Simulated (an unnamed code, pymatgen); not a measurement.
# HfMg6Tl: calculated diffraction lines

```
sample
1.0
    4.9849025200     0.0000000000     0.0000000000
    0.0000000000     6.3225966100     0.0000000000
    0.0000000000     0.0000000000    11.1514875500
Tl Hf Mg
2 2 12
Direct
0.50000000 0.50000000 0.17279000
0.50000000 0.00000000 0.67279000
0.00000000 0.50000000 0.32437000
0.00000000 0.00000000 0.82437000
0.50000000 0.00000000 0.17322000
0.50000000 0.25472000 0.41862000
0.50000000 0.74528000 0.41862000
0.00000000 0.00000000 0.33202000
0.00000000 0.75594000 0.07538000
0.00000000 0.24406000 0.07538000
0.50000000 0.50000000 0.67322000
0.50000000 0.75472000 0.91862000
0.50000000 0.24528000 0.91862000
0.00000000 0.50000000 0.83202000
0.00000000 0.25594000 0.57538000
0.00000000 0.74406000 0.57538000
```

The structure is made up (other elements in a known structure type) and was relaxed with DFT (PBEsol) in that symmetry; it need not be stable.

Give the powder pattern for neutrons of λ = 1.494 Å, 2θ from 0° to 40° (lines of intensity 0.1 or more; no thermal factor).

| 2θ (°) | d (Å) | I | hkl |
| --- | --- | --- | --- |
| 15.398 | 5.5757 | 1.0 | 002 |
| 15.612 | 5.5001 | 4.1 | 011 |
| 23.192 | 3.7163 | 1.6 | 102 |
| 23.336 | 3.6936 | 1.1 | 111 |
| 26.961 | 3.2044 | 0.2 | 013 |
| 27.336 | 3.1613 | 0.9 | 020 |
| 31.084 | 2.7879 | 6.7 | 004 |
| 31.523 | 2.7500 | 29.4 | 022 |
| 32.178 | 2.6955 | 2.5 | 113 |
| 34.880 | 2.4925 | 39.0 | 200 |
| 35.757 | 2.4332 | 63.8 | 104 |
| 36.146 | 2.4079 | 100.0 | 122 |
| 38.330 | 2.2755 | 0.3 | 202 |
| 38.421 | 2.2702 | 1.5 | 211 |

The strongest lines are 122 at 36.15°, 104 at 35.76° and 200 at 34.88°. These are simulated lines (pymatgen; kinematic powder neutron diffraction, constant wavelength, bound coherent scattering lengths of natural elements, Lorentz factor 1/(sin² θ cos θ), nuclear scattering alone).

Intensity goes as |F|² × multiplicity × Lorentz factor, with F = Σ b exp(−B s²) × Σ exp 2πi(hx + ky + lz) over the elements, s = sin θ/λ (b in fm):

| hkl | s (Å⁻¹) | Tl: b·T × phase sum | Hf: b·T × phase sum | Mg: b·T × phase sum | abs F | m | L | I |
| --- | --- | --- | --- | --- | --- | --- | --- | --- |
| 122 | 0.208 | 8.78 × (1.13-1.65i) | 7.70 × (-1.19-1.61i) | 5.38 × (-0.14-10.01i) | 80.6 | 8 | 10.9 | 100.0 |
| 002 | 0.090 | 8.78 × (-1.13+1.65i) | 7.70 × (-1.19-1.61i) | 5.38 × (2.25-0.24i) | 7.0 | 2 | 56.2 | 1.0 |
| 113 | 0.185 | 8.78 × (-1.99-0.23i) | 7.70 × (-1.97+0.34i) | 5.38 × (4.00+0.46i) | 11.5 | 8 | 13.6 | 2.5 |

For 122, |F| is 83 % of what all atoms in phase would give; for 002 it is 7 %.

Wall times of the underlying runs (HfMg6Tl), all on 4 threads of Arm Neoverse V1, shared host:

| program | run | level | atoms | k-mesh | cutoff | wall time |
| --- | --- | --- | --- | --- | --- | --- |
| pymatgen | neutron powder pattern | – | – | – | – | 1.8 s |
| unnamed code | cell relaxation | PBEsol | 8 | 6×5×5 | 420 eV | 47 s |

[Logs are printed without paths, hosts, clocks, repeated set-up lines and the standing remarks that a program may print on its own settings, such as how far it seeks lower states.]

[A formula made up here can match a known compound.]
